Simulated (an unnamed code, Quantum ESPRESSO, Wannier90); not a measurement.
# Ballistic channels from Wannier functions: straight Sb chain, spacing 2.75 Å, part 2 of 5

Aim: a Wannier model and the conductance steps that follow from it, for this wire: straight Sb chain, spacing 2.75 Å.

Quantum ESPRESSO 7.5 and Wannier90 3.1.0; plane-wave DFT, PBEsol, GBRV ultrasoft pseudopotentials; cross-check by the unnamed code with PAW datasets.

So far. Step 2 (SCF with pw.x): The run needed 10 iterations to bring the estimated error under 1e-07 Ry.

## (4) Neighbour list from wannier90 -pp

Level of this step: maximally localised Wannier functions and ballistic conductance; plane-wave DFT, PBEsol, GBRV ultrasoft pseudopotentials (Wannier90).

The .win file sets projections and windows: states in the frozen window are kept exactly, the outer window gives room to disentangle.

wan.win reads:

```
num_wann = 4
num_bands = 17
num_iter = 200
num_print_cycles = 20
conv_tol = 1e-8
conv_window = 5
guiding_centres = true
dis_num_iter = 1500
dis_conv_tol = 1e-8
dis_win_min = -13.3954
dis_win_max = 6.6046
dis_froz_max = -0.8954
search_shells = 120
fermi_energy = -2.3954

transport = true
transport_mode = bulk
one_dim_axis = z
dist_cutoff = 19.15
dist_cutoff_mode = one_dim
tran_win_min = -4.0
tran_win_max = 2.0
tran_energy_step = 0.02

bands_plot = true
bands_num_points = 96
begin kpoint_path
G 0.0 0.0 0.0 Z 0.0 0.0 0.5
end kpoint_path

begin projections
Sb:s;p
end projections

begin unit_cell_cart
ang
  8.0000000000 0.0000000000 0.0000000000
  0.0000000000 8.0000000000 0.0000000000
  0.0000000000 0.0000000000 2.7500000000
end unit_cell_cart

begin atoms_frac
  Sb 0.0000000000 0.0000000000 0.0000000000
end atoms_frac

mp_grid = 1 1 14
begin kpoints
  0.0 0.0 0.0000000000
  0.0 0.0 0.0714285714
  0.0 0.0 0.1428571429
  0.0 0.0 0.2142857143
  0.0 0.0 0.2857142857
  0.0 0.0 0.3571428571
  0.0 0.0 0.4285714286
  0.0 0.0 0.5000000000
  0.0 0.0 0.5714285714
  0.0 0.0 0.6428571429
  0.0 0.0 0.7142857143
  0.0 0.0 0.7857142857
  0.0 0.0 0.8571428571
  0.0 0.0 0.9285714286
end kpoints
```

Run with:

```
$ OMP_NUM_THREADS=1 wannier90.x -pp wan > wan.pp.log
```

Output:

```text
+---------------------------------------------------+
             |                                                   |
             |                   WANNIER90                       |
             |                                                   |
             +---------------------------------------------------+
             |                                                   |
             |        Welcome to the Maximally-Localized         |
             |        Generalized Wannier Functions code         |
             |                             |
             |                                                   |
             |                                                   |
             |  Wannier90 Developer Group:                       |
             |    Giovanni Pizzi    (EPFL)                       |
             |    Valerio Vitale    (Cambridge)                  |
             |    David Vanderbilt  (Rutgers University)         |
             |    Nicola Marzari    (EPFL)                       |
             |    Ivo Souza         (Universidad del Pais Vasco) |
             |    Arash A. Mostofi  (Imperial College London)    |
             |    Jonathan R. Yates (University of Oxford)       |
             |                                                   |
             |  For the full list of Wannier90 3.x authors,      |
             |  please check the code documentation and the      |
             |  README on the GitHub page of the code            |
             |                                                   |
             |                                                   |
             |  Please cite                                      |
             |                                                   |
             |  [ref] "Wannier90 as a community code:            |
             |        new features and applications",            |
             |        G. Pizzi et al., J. Phys. Cond. Matt. 32,  |
             |        165902 (2020).                             |
             |            |
             |                                                   |
             |  in any publications arising from the use of      |
             |  this code. For the method please cite            |
             |                                                   |
             |  [ref] "Maximally Localized Generalised Wannier   |
             |         Functions for Composite Energy Bands"     |
             |         N. Marzari and D. Vanderbilt              |
             |         Phys. Rev. B 56 12847 (1997)              |
             |                                                   |
             |  [ref] "Maximally Localized Wannier Functions     |
             |         for Entangled Energy Bands"               |
             |         I. Souza, N. Marzari and D. Vanderbilt    |
             |         Phys. Rev. B 65 035109 (2001)             |
             |                                                   |
             |                                                   |
             | Copyright (c) 1996-2020                           |
             |        The Wannier90 Developer Group and          |
             |        individual contributors                    |
             |                                                   |
             |      Release: 3.1.0        5th March    2020      |
             |                                                   |
             | This program is free software; you can            |
             | redistribute it and/or modify it under the terms  |
             | of the GNU General Public License as published by |
             | the Free Software Foundation; either version 2 of |
             | the License, or (at your option) any later version|
             |                                                   |
             | This program is distributed in the hope that it   |
             | will be useful, but WITHOUT ANY WARRANTY; without |
             | even the implied warranty of MERCHANTABILITY or   |
             | FITNESS FOR A PARTICULAR PURPOSE. See the GNU     |
             | General Public License for more details.          |
             |                                                   |
             | You should have received a copy of the GNU General|
             | Public License along with this program; if not,   |
             | write to the Free Software Foundation, Inc.,      |
             | 675 Mass Ave, Cambridge, MA 02139, USA.           |
             |                                                   |
             +---------------------------------------------------+
[date or host left out]
             +---------------------------------------------------+

 ******************************************************************************
 * -> Using CODATA 2006 constant values                                       *
 *    (                      *
 * -> Using Bohr value from CODATA                                            *
 ******************************************************************************

 Running in serial (with parallel executable)

                                    ------
                                    SYSTEM
                                    ------

                              Lattice Vectors (Ang)
                    a_1     8.000000   0.000000   0.000000
                    a_2     0.000000   8.000000   0.000000
                    a_3     0.000000   0.000000   2.750000

                   Unit Cell Volume:     176.00000  (Ang^3)

                        Reciprocal-Space Vectors (Ang^-1)
                    b_1     0.785398   0.000000   0.000000
                    b_2     0.000000   0.785398   0.000000
                    b_3     0.000000   0.000000   2.284795

 *----------------------------------------------------------------------------*
 |   Site       Fractional Coordinate          Cartesian Coordinate (Ang)     |
 +----------------------------------------------------------------------------+
 | Sb   1   0.00000   0.00000   0.00000   |    0.00000   0.00000   0.00000    |
 *----------------------------------------------------------------------------*
                                ------------
                                K-POINT GRID
                                ------------

             Grid size =  1 x  1 x 14      Total points =   14

 *---------------------------------- MAIN ------------------------------------*
 |  Number of Wannier Functions               :                 4             |
 |  Number of Objective Wannier Functions     :                 4             |
[...]
|  Write on-site energies <0n|H|0n> to file  :                 F             |
 |  Use guiding centre to control phases      :                 T             |
 |  Use phases for initial projections        :                 F             |
 |  Iterations before starting guiding centres:                 0             |
 |  Iterations between using guiding centres  :                 1             |
 *----------------------------------------------------------------------------*
 *------------------------------- DISENTANGLE --------------------------------*
 |  Using band disentanglement                :                 T             |
 |  Total number of iterations                :              1500             |
 |  Mixing ratio                              :             0.500             |
 |  Convergence tolerence                     :         1.000E-08             |
 |  Convergence window                        :                 3             |
 *----------------------------------------------------------------------------*
 *-------------------------------- PLOTTING ----------------------------------*
 |  Plotting interpolated bandstructure       :                 T             |
 |   Number of K-path sections                :                 1             |
 |   Divisions along first K-path section     :                96             |
 |   Output format                            :           gnuplot             |
 |   Output mode                              :               s-k             |
 *----------------------------------------------------------------------------*
 |   K-space path sections:                                                   |
 |    From: G       0.000  0.000  0.000     To: Z       0.000  0.000  0.500   |
 *----------------------------------------------------------------------------*
 *------------------------------- TRANSPORT ----------------------------------*
 |  Transport mode                            :              bulk             |
 |   Hamiltonian from external files          :                 F             |
 |   System extended in                       :                 z             |
 |   Centre of the unit cell to which WF are translated (fract. coords):      |
 |                                       0.000000,    0.000000,    0.000000   |
 |  Fermi energy (eV)                         :            -2.395             |
 *----------------------------------------------------------------------------*

 *---------------------------------- K-MESH ----------------------------------*
 +----------------------------------------------------------------------------+
 |                    Distance to Nearest-Neighbour Shells                    |
 |                    ------------------------------------                    |
 |          Shell             Distance (Ang^-1)          Multiplicity         |
 |          -----             -----------------          ------------         |
 |             1                   0.163200                      2            |
 |             2                   0.326399                      2            |
 |             3                   0.489599                      2            |
 |             4                   0.652798                      2            |
 |             5                   0.785398                      4            |
 |             6                   0.802175                      8            |
 |             7                   0.815998                      2            |
 |             8                   0.850521                      8            |
 |             9                   0.925504                      8            |
 |            10                   0.979198                      2            |
 |            11                   1.021272                      8            |
 |            12                   1.110721                      4            |
 |            13                   1.122646                      8            |
 |            14                   1.132565                      8            |
 |            15                   1.142397                      2            |
 |            16                   1.157686                      8            |
[...]
|           113                   2.850542                     16            |
 |           114                   2.856139                      8            |
 |           115                   2.866193                      8            |
 |           116                   2.873806                     16            |
 |           117                   2.881760                     16            |
 |           118                   2.883420                      8            |
 |           119                   2.885458                     16            |
 |           120                   2.906063                     16            |
 +----------------------------------------------------------------------------+
 | The b-vectors are chosen automatically                                     |
 | The following shells are used:   1,  5                                     |
 +----------------------------------------------------------------------------+
 |                        Shell   # Nearest-Neighbours                        |
 |                        -----   --------------------                        |
 |                          1               2                                 |
 |                          5               4                                 |
 +----------------------------------------------------------------------------+
 | Completeness relation is fully satisfied [Eq. (B1), PRB 56, 12847 (1997)]  |
 +----------------------------------------------------------------------------+
 |                  b_k Vectors (Ang^-1) and Weights (Ang^2)                  |
 |                  ----------------------------------------                  |
 |            No.         b_k(x)      b_k(y)      b_k(z)        w_b           |
 |            ---        --------------------------------     --------        |
 |             1         0.000000    0.000000    0.163200    18.772916        |
 |             2         0.000000    0.000000   -0.163200    18.772916        |
 |             3         0.785398    0.000000    0.000000     0.810569        |
 |             4         0.000000    0.785398    0.000000     0.810569        |
 |             5         0.000000   -0.785398    0.000000     0.810569        |
 |             6        -0.785398    0.000000    0.000000     0.810569        |
 +----------------------------------------------------------------------------+
 |                           b_k Directions (Ang^-1)                          |
 |                           -----------------------                          |
 |            No.           x           y           z                         |
 |            ---        --------------------------------                     |
 |             1         0.000000    0.000000    0.163200                     |
 |             2         0.785398    0.000000    0.000000                     |
 |             3         0.000000    0.785398    0.000000                     |
 +----------------------------------------------------------------------------+

 *============================================================================*

 Starting a new Wannier90 calculation ...

 Exiting... wan.nnkp written.
```

## (5) Overlaps and projections

pw2wannier90.x computes the overlaps between neighbouring k-points and the projections.

wan.p2w.in reads:

```
&inputpp
  prefix = 'nscf'
  outdir = './out'
  seedname = 'wan'
  write_mmn = .true.
  write_amn = .true.
  write_unk = .false.
/
```

Run with:

```
$ OMP_NUM_THREADS=1 mpirun -n 2 pw2wannier90.x -in wan.p2w.in > wan.p2w.out
```

Output:

```text
[banner, memory and clock lines left out]
Program PW2WANNIER v.7.5 starts

          URL

     Reading nscf_save data

     ./out/nscf.save/

     IMPORTANT: XC functional enforced from input :
     Exchange-correlation= PBESOL
                           (   1   4  10   8   0   0   0)
     Any further DFT definition will be discarded
     Please, verify this is what you really want

     negative rho (up, down):  3.659E-05 0.000E+00
     Reading collected, re-writing distributed wavefunctions

      Spin CASE ( default = unpolarized )

  Wannier mode is: standalone

  -----------------
  *** Reading nnkp
  -----------------

  Checking info from wannier.nnkp file

  - Real lattice is ok
  - Reciprocal lattice is ok
  - K-points are ok
  - Number of wannier functions is ok (  4)
  - All guiding functions are given

  Projections:
    0.000000    0.000000    0.000000  0  1  1    1.000000
    0.000000    0.000000    0.000000  1  1  1    1.000000
    0.000000    0.000000    0.000000  1  2  1    1.000000
    0.000000    0.000000    0.000000  1  3  1    1.000000

  Reading data about k-point neighbours

  All neighbours are found

  Opening pp-files

  *** Compute  A projections

  Number of local k points =       14
       1       2       3       4       5       6       7       8       9      10
      11      12      13      14
  AMN calculated

  ---------------
  *** Compute  M
  ---------------

  Number of local k points =       14
       1       2       3       4       5       6       7       8       9      10
      11      12      13      14
  MMN calculated

  *** Orbital terms are not computed

  *** SHC terms are not computed

  ----------------
  *** Write bands
  ----------------

  *** Plot info is not printed

  *** Parity info is not printed

  ------------
  *** Stop pp
  ------------

     Internal routines:
```

[end of part 2 of 5]

[Logs are printed without paths, hosts, clocks, repeated set-up lines and the standing remarks that a program may print on its own settings, such as how far it seeks lower states.]

[Hosts, paths, dates, database ids (printed as entryN), source tags and the programs' standing remarks are cut or masked in the printed files.]

[Maps of the electrostatic potential energy from the unnamed code leave out the sawtooth potential of an applied field or a dipole correction, so their vacuum need not be flat; planar profiles and work functions include it.]
